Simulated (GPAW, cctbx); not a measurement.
# KCl under hydrostatic strain (PBE): the mean inner potential

Strain changes the phase that electron holography measures. Question: does V₀ of KCl scale with the atom density n, as it must for free atoms?

KCl (Fm-3m, 8 atoms in the cube) is run at 7 fixed lattice constants; settings at the smallest: PBE, 600 eV, 6×6×6 k-points, Fermi–Dirac width 0.02 eV. All densities: GPAW, PBE, all-electron density rebuilt from PAW, static atoms, no spin–orbit coupling; “free” means superposed spherical PBE atoms. V₀ of the crystal comes from an unrelaxed slab of 16 atoms, normal [001] (PBE, 500 eV, 3×3×1 k-points, Fermi–Dirac width 0.02 eV).

| a (Å) | n (atoms per 100 Å³) | V₀ free (V) | V₀ crystal (V) |
| --- | --- | --- | --- |
| 6.1248 | 3.482 | 11.24 | 8.06 |
| 6.2205 | 3.324 | 10.73 | 7.69 |
| 6.3034 | 3.194 | 10.31 | 7.38 |
| 6.3800 | 3.081 | 9.95 | 7.12 |
| 6.4629 | 2.964 | 9.57 | 6.85 |
| 6.6352 | 2.739 | 8.84 | 6.33 |

**Problem.** Fit V₀ of the crystal against n and predict it at a = 6.5459 Å.

Take x = n − 3.1. Least squares by hand for V₀ = A + B·x, n = 6: Σx = 0.1840, Σy = 43.430, Σx² = 0.35411, Σxy = 2.143. B = (nΣxy − ΣxΣy)/(nΣx² − (Σx)²) = 2.328, A = (Σy − BΣx)/n = 7.167. Residuals: 0.00, 0.00, -0.01, 0.00, 0.00, 0.00 V.

At x = -0.248 the line gives 6.59 V.

The withheld run gives 6.60 V: the line misses by -0.01 V, on a range of 1.73 V across the series. Its full row: a (Å) 6.5459, n (atoms per 100 Å³) 2.852, V₀ free (V) 9.21, V₀ crystal (V) 6.60.

Free atoms give V₀ ∝ n exactly (3.228 V per unit of n). The crystal follows n^1.01, close to proportion. Bonding and surfaces lower V₀ by 28 % at the largest cell and 28 % at the smallest. The slab's surface dipoles are part of these values.

Wall times in the study that this comes from, which may hold more runs than are used here (KCl), on shared hosts:

| program | run | level | atoms | k-mesh | cutoff | hardware | runs | wall time |
| --- | --- | --- | --- | --- | --- | --- | --- | --- |
| GPAW | SCF and density | PBE | 2 | 6×6×6 | 600 eV | 4 MPI ranks of Arm Neoverse N1 | 7 | 8.5 to 10 s each |
| cctbx | structure factors | – | – | – | – | 1 thread of Arm Neoverse N1 | 7 | 0.46 to 0.5 s each |
| GPAW | slab of the crystal | PBE | – | 3×3×1 | 500 eV | 4 MPI ranks of Arm Neoverse N1 | 7 | 58 to 75 s each |

Each time is that of one step. Some steps read the files of earlier runs, which need not all be listed here.
